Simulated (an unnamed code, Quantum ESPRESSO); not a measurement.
# 1T-CdI2, 1 layer: response to a perpendicular field, part 2 of 6

Aim: how 1T-CdI2, 1 layer screens a field along its normal, and what the field does to its bands.

Quantum ESPRESSO 7.5; plane-wave DFT, vdW-DF-cx, GBRV ultrasoft pseudopotentials made under PBE; geometry and cross-check by the unnamed code with PAW datasets.

So far: The starting structure; Relaxation with the unnamed code.

### Step 3. Self-consistent run: no field

The zero-field run is the reference. tefield and dipfield are on already, so that all runs share k-points and boundary.

Level of this step: plane-wave DFT, vdW-DF-cx, GBRV ultrasoft pseudopotentials made under PBE (Quantum ESPRESSO 7.5). input_dft overrides the functional of the files.

f0.in reads:

```
&control
  prefix = 'f0'
  outdir = './out'
  pseudo_dir = './pseudo'
  calculation = 'scf'
  tprnfor = .true.
  tefield = .true.
  dipfield = .true.
/
&system
  ibrav = 0
  nat = 3
  ntyp = 2
  ecutwfc = 40
  ecutrho = 200
  input_dft = 'vdw-df-cx'
  occupations = 'smearing'
  smearing = 'fd'
  degauss = 0.004
  edir = 3
  emaxpos = 0.97
  eopreg = 0.04
  eamp = 0.0
/
&electrons
  conv_thr = 1e-09
  mixing_beta = 0.4
  electron_maxstep = 120
  mixing_mode = 'plain'
/
ATOMIC_SPECIES
  I   126.9045  i_pbe_v1.uspp.F.UPF
  Cd  112.4140  cd_pbe_v1.uspp.F.UPF
CELL_PARAMETERS angstrom
  4.33318549760080 0.00000000000000 0.00000000000000
  -2.16659274880040 3.75264872023261 -0.00000000000000
  0.00000000000000 -0.00000000000000 19.42293265830000
ATOMIC_POSITIONS crystal
  I   0.666666666667 0.333333333333 0.411595321629
  Cd  0.000000000000 -0.000000000000 0.500000256538
  I   0.333333333333 0.666666666667 0.588404421833
K_POINTS automatic
  6 6 1 0 0 0
```

Launch:

```
OMP_NUM_THREADS=1 mpirun -n 4 pw.x -nk 2 -in f0.in > f0.out
```

The log of the run:

```text
Program PWSCF v.7.5 starts
[citation notice left out]

     Parallel version (MPI & OpenMP), running on       4 processor cores
     Number of MPI processes:                 4
     Threads/MPI process:                     1

     MPI processes distributed on     1 nodes
[...]
Current dimensions of program PWSCF are:
     Max number of different atomic species (ntypx) = 10
     Max number of k-points (npk) =  40000
     Max angular momentum in pseudopotentials (lmaxx) =  4
     Presently no symmetry can be used with electric field

     IMPORTANT: XC functional enforced from input :
     Exchange-correlation= VDW-DF-CX
                           (   1   4  27   0   1   0   0)
     Any further DFT definition will be discarded
     Please, verify this is what you really want

     K-points division:     npool     =       2
     R & G space division:  proc/nbgrp/npool/nimage =       2
     Subspace diagonalization in iterative solution of the eigenvalue problem:
     a serial algorithm will be used

     Parallelization info
     --------------------
     sticks:   dense  smooth     PW     G-vecs:    dense   smooth      PW
     Min         462     372    120                50934    36470    6413
     Max         463     373    121                50943    36481    6414
     Sum         925     745    241               101877    72951   12827

     Using Slab Decomposition

     bravais-lattice index     =            0
     lattice parameter (alat)  =       8.1885  a.u.
     unit-cell volume          =    2131.3590 (a.u.)^3
     number of atoms/cell      =            3
     number of atomic types    =            2
     number of electrons       =        26.00
     number of Kohn-Sham states=           17
     kinetic-energy cutoff     =      40.0000  Ry
     charge density cutoff     =     200.0000  Ry
     scf convergence threshold =      1.0E-09
     mixing beta               =       0.4000
     number of iterations used =            8  plain     mixing
     Exchange-correlation= VDW-DF-CX
                           (   1   4  27   0   1   0   0)

     celldm(1)=   8.188534  celldm(2)=   0.000000  celldm(3)=   0.000000
     celldm(4)=   0.000000  celldm(5)=   0.000000  celldm(6)=   0.000000

     crystal axes: (cart. coord. in units of alat)
               a(1) = (   1.000000   0.000000   0.000000 )
               a(2) = (  -0.500000   0.866025  -0.000000 )
               a(3) = (   0.000000  -0.000000   4.482368 )

     reciprocal axes: (cart. coord. in units 2 pi/alat)
               b(1) = (  1.000000  0.577350  0.000000 )
               b(2) = ( -0.000000  1.154701  0.000000 )
               b(3) = ( -0.000000  0.000000  0.223096 )

     PseudoPot. # 1 for I  read from file:
     ./pseudo/i_pbe_v1.uspp.F.UPF
     Pseudo is Ultrasoft + core correction, Zval =  7.0
     Generated by new atomic code, or converted to UPF format
     Using radial grid of  893 points,  6 beta functions with:
                l(1) =   0
                l(2) =   0
                l(3) =   1
                l(4) =   1
                l(5) =   2
                l(6) =   2
     Q(r) pseudized with  8 coefficients,  rinner =    1.500   1.500   1.500
                                                       1.500   1.500

     PseudoPot. # 2 for Cd read from file:
     ./pseudo/cd_pbe_v1.uspp.F.UPF
     Pseudo is Ultrasoft + core correction, Zval = 12.0
     Generated by new atomic code, or converted to UPF format
     Using radial grid of  889 points,  6 beta functions with:
                l(1) =   0
                l(2) =   0
                l(3) =   1
                l(4) =   1
                l(5) =   2
                l(6) =   2
     Q(r) pseudized with  6 coefficients,  rinner =    1.000   1.000   1.000
                                                       1.000   1.000

     atomic species   valence    mass     pseudopotential
     I                 7.00   126.90450     I ( 1.00)
     Cd               12.00   112.41400     Cd( 1.00)

     No symmetry found

   Cartesian axes

     site n.     atom                  positions (alat units)
         1        I      tau(   1) = (   0.5000000   0.2886751   1.8449218  )
         2        Cd     tau(   2) = (   0.0000000   0.0000000   2.2411852  )
         3        I      tau(   3) = (  -0.0000000   0.5773503   2.6374452  )

     number of k points=    20  Fermi-Dirac smearing, width (Ry)=  0.0040
                       cart. coord. in units 2pi/alat
        k(    1) = (   0.0000000   0.0000000   0.0000000), wk =   0.0555556
        k(    2) = (   0.0000000   0.1924501   0.0000000), wk =   0.1111111
        k(    3) = (   0.0000000   0.3849002   0.0000000), wk =   0.1111111
        k(    4) = (   0.0000000  -0.5773503   0.0000000), wk =   0.0555556
        k(    5) = (   0.1666667   0.0962250   0.0000000), wk =   0.1111111
        k(    6) = (   0.1666667   0.2886751   0.0000000), wk =   0.1111111
        k(    7) = (   0.1666667   0.4811252   0.0000000), wk =   0.1111111
        k(    8) = (   0.1666667  -0.4811252   0.0000000), wk =   0.1111111
        k(    9) = (   0.1666667  -0.2886751   0.0000000), wk =   0.1111111
        k(   10) = (   0.1666667  -0.0962250   0.0000000), wk =   0.1111111
[...]
k(   20) = (  -0.5000000  -0.8660254   0.0000000), wk =   0.0555556

     Dense  grid:   101877 G-vectors     FFT dimensions: (  40,  40, 180)

     Smooth grid:    72951 G-vectors     FFT dimensions: (  36,  36, 150)

     Check: negative core charge=   -0.000002

     Initial potential from superposition of free atoms

     starting charge      25.4997, renormalised to      26.0000

     negative rho (up, down):  2.149E-02 0.000E+00

     %%%%%%%%%%%%%%%%%%%%%%%%%%%%%%%%%%%%%%%%%%%%%%%%%%%%%%%%%%%%%%%%%%%%%%%%
     %                                                                      %
     % You are using vdW-DF, which was implemented by the Thonhauser group. %
     % Please cite the following two papers that made this development      %
     % possible and the two reviews that describe the various versions:     %
     %                                                                      %
     %   T. Thonhauser et al., PRL 115, 136402 (2015).                      %
     %   T. Thonhauser et al., PRB 76, 125112 (2007).                       %
     %   K. Berland et al., Rep. Prog. Phys. 78, 066501 (2015).             %
[...]
ethr =  1.00E-02,  avg # of iterations =  4.2

     Threshold (ethr) on eigenvalues was too large:
     Diagonalizing with lowered threshold

     Davidson diagonalization with overlap
     ethr =  1.08E-04,  avg # of iterations =  6.8

     negative rho (up, down):  2.105E-02 0.000E+00

     Adding external electric field

     Computed dipole along edir(3) :
        Dipole                0.0002 Ry au,          0.0005 Debye
        Dipole field          0.0000 Ry au,

        Potential amp.       -0.0001 Ry
        Total length         35.2359 bohr

     total energy              =    -245.36918260 Ry
     estimated scf accuracy    <       0.03397227 Ry

     iteration #  2     ecut=    40.00 Ry     beta= 0.40
[...]
negative rho (up, down):  2.100E-02 0.000E+00

[...]
Dipole               -0.0004 Ry au,         -0.0009 Debye
[...]
total energy              =    -245.37446799 Ry
     estimated scf accuracy    <       0.00349455 Ry

     iteration #  3     ecut=    40.00 Ry     beta= 0.40
[...]
c_bands:  1 eigenvalues not converged
[...]
negative rho (up, down):  2.105E-02 0.000E+00

[...]
Dipole                0.0011 Ry au,          0.0028 Debye
[...]
total energy              =    -245.37485087 Ry
     estimated scf accuracy    <       0.00092482 Ry

     iteration #  4     ecut=    40.00 Ry     beta= 0.40
[...]
negative rho (up, down):  2.105E-02 0.000E+00

[...]
Dipole               -0.0011 Ry au,         -0.0028 Debye
[...]
total energy              =    -245.37495119 Ry
     estimated scf accuracy    <       0.00008885 Ry

     iteration #  5     ecut=    40.00 Ry     beta= 0.40
[...]
negative rho (up, down):  2.105E-02 0.000E+00

[...]
Dipole                0.0017 Ry au,          0.0042 Debye
[...]
total energy              =    -245.37497793 Ry
     estimated scf accuracy    <       0.00000841 Ry

     iteration #  6     ecut=    40.00 Ry     beta= 0.40
[...]
negative rho (up, down):  2.105E-02 0.000E+00

[...]
Dipole               -0.0002 Ry au,         -0.0006 Debye
[...]
total energy              =    -245.37498243 Ry
     estimated scf accuracy    <       0.00000306 Ry

     iteration #  7     ecut=    40.00 Ry     beta= 0.40
[...]
negative rho (up, down):  2.105E-02 0.000E+00

[...]
Dipole                0.0000 Ry au,          0.0000 Debye
[...]
total energy              =    -245.37498230 Ry
     estimated scf accuracy    <       0.00000186 Ry

     iteration #  8     ecut=    40.00 Ry     beta= 0.40
[...]
negative rho (up, down):  2.105E-02 0.000E+00

[...]
Dipole                0.0000 Ry au,          0.0001 Debye
[...]
total energy              =    -245.37498304 Ry
     estimated scf accuracy    <       0.00000023 Ry

     iteration #  9     ecut=    40.00 Ry     beta= 0.40
[...]
negative rho (up, down):  2.105E-02 0.000E+00

[...]
Dipole                0.0000 Ry au,          0.0000 Debye
[...]
total energy              =    -245.37498316 Ry
     estimated scf accuracy    <       0.00000017 Ry

     iteration # 10     ecut=    40.00 Ry     beta= 0.40
[...]
negative rho (up, down):  2.105E-02 0.000E+00

[...]
Dipole                0.0000 Ry au,          0.0000 Debye
[...]
total energy              =    -245.37498327 Ry
     estimated scf accuracy    <          5.8E-09 Ry

     iteration # 11     ecut=    40.00 Ry     beta= 0.40
[...]
negative rho (up, down):  2.105E-02 0.000E+00

[...]
Dipole               -0.0000 Ry au,         -0.0000 Debye
[...]
End of self-consistent calculation

          k = 0.0000 0.0000 0.0000 (  9127 PWs)   bands (ev):

   -14.7695 -14.3083 -10.4043 -10.4043 -10.2947 -10.2310 -10.2310  -6.0857
    -3.6904  -3.2742  -3.2742  -3.0118  -3.0118  -0.3006   1.5213   1.9333
     2.2385

          k = 0.0000 0.1925 0.0000 (  9098 PWs)   bands (ev):

   -14.6601 -14.2833 -10.3881 -10.3520 -10.2733 -10.2355 -10.2268  -6.0899
    -4.1461  -3.6283  -3.5873  -3.5696  -3.0106   0.1619   1.9836   2.2848
     2.5195

          k = 0.0000 0.3849 0.0000 (  9104 PWs)   bands (ev):

   -14.4177 -14.2377 -10.3715 -10.3008 -10.2297 -10.2005 -10.1729  -6.3305
    -5.1958  -4.2859  -4.0483  -3.4093  -3.1081  -0.1972   2.1759   3.0542
     3.0951

          k = 0.0000-0.5774 0.0000 (  9106 PWs)   bands (ev):

   -14.2640 -14.2354 -10.3706 -10.3082 -10.2174 -10.1786 -10.0874  -6.5892
    -5.6200  -4.3330  -4.2459  -3.3635  -3.1649  -0.5639   2.1728   3.3557
     3.9331

          k = 0.1667 0.0962 0.0000 (  9098 PWs)   bands (ev):

   -14.6601 -14.2833 -10.3881 -10.3520 -10.2733 -10.2355 -10.2268  -6.0899
    -4.1461  -3.6283  -3.5873  -3.5696  -3.0106   0.1619   1.9836   2.2848
     2.5195

          k = 0.1667 0.2887 0.0000 (  9094 PWs)   bands (ev):

   -14.4833 -14.2473 -10.3650 -10.2876 -10.2503 -10.2174 -10.2090  -6.2064
    -4.7452  -4.5343  -3.7727  -3.4848  -3.2805   0.2117   2.5241   2.6498
     3.1302

[...]
the Fermi energy is    -1.7774 ev

!    total energy              =    -245.37498330 Ry
     estimated scf accuracy    <          5.9E-10 Ry
     smearing contrib. (-TS)   =      -0.00000000 Ry
     internal energy E=F+TS    =    -245.37498330 Ry

     The total energy is F=E-TS. E is the sum of the following terms:
     one-electron contribution =    -544.91992806 Ry
     hartree contribution      =     282.46929248 Ry
     xc contribution           =    -135.36103382 Ry
     ewald contribution        =     152.43668610 Ry
     electric field correction =       0.00000000 Ry

     convergence has been achieved in  11 iterations

     negative rho (up, down):  2.105E-02 0.000E+00

     Forces acting on atoms (cartesian axes, Ry/au):

     atom    1 type  1   force =    -0.00000019   -0.00000031    0.00604824
     atom    2 type  2   force =     0.00000022    0.00000046   -0.00000458
     atom    3 type  1   force =    -0.00000004   -0.00000015   -0.00604366

     Total force =     0.008550     Total SCF correction =     0.000029

[...]
=------------------------------------------------------------------------------=
   JOB DONE.
=------------------------------------------------------------------------------=
[...]
[key lines of the parts left out:]
Dipole field         -0.0000 Ry au,
```

Hardware: 4 MPI ranks of Arm Neoverse V2, shared host.

Numbers from this step:

| Quantity | Value |
| --- | --- |
| free energy | -3338.4967 eV |
| Fermi energy | -1.777 eV |
| dipole along the normal | 0 e·Å |
| valence top, on the run's zero | -3.011 eV |
| conduction bottom, on the run's zero | -0.5639 eV |
| gap by band count | 2.447 eV |

Routines nest. By routine:

```tsv
routine	calls
PWSCF	1
electrons	1
v_of_rho	12
c_bands	12
init_run	1
cegterg	120
potinit	1
vdW_kernel	1
h_psi	598
fftw	13630
vloc_psi	598
sum_band	12
newd	12
fft	816
```

The run needed 11 iterations to bring the estimated error under 1e-09 Ry; the largest force on any atom, held or free, is 0.16 eV/Å.

### Step 4. Electrostatic potential

The vacuum level is read from the electrostatic potential (plot_num = 11), averaged over planes.

f0.pot.in reads:

```
&inputpp
  prefix = 'f0'
  outdir = './out'
  filplot = 'f0.pot.dat'
  plot_num = 11
/
```

Launch:

```
OMP_NUM_THREADS=1 mpirun -n 4 pp.x -in f0.pot.in > f0.pot.out
```

Hardware: 4 MPI ranks.

This step gave:

| Property | Result |
| --- | --- |
| slope of the potential above | 7.30e-5 eV/Å |
| upper vacuum line continued to the top atoms, over the valence top | 6.526 eV |
| slope of the potential below | -5.69e-5 eV/Å |
| lower vacuum line continued to the bottom atoms, over the valence top | 6.526 eV |
| vacuum level at the upper face over the valence top of the mesh | 6.526 eV |
| vacuum level at the lower face over the valence top of the mesh | 6.526 eV |

The vacuum is flat to 0.1 meV/Å, so its level is well defined. Inside the slab the curve depends on the local part of the pseudopotentials; only the vacuum level has a meaning of its own.

(Part 2 of 6 ends here.)

[Logs are printed without paths, hosts, clocks, repeated set-up lines and the standing remarks that a program may print on its own settings, such as how far it seeks lower states.]

[Hosts, paths, dates, database ids (printed as entryN), source tags and the programs' standing remarks are cut or masked in the printed files.]

[Maps of the electrostatic potential energy from the unnamed code leave out the sawtooth potential of an applied field or a dipole correction, so their vacuum need not be flat; planar profiles and work functions include it.]
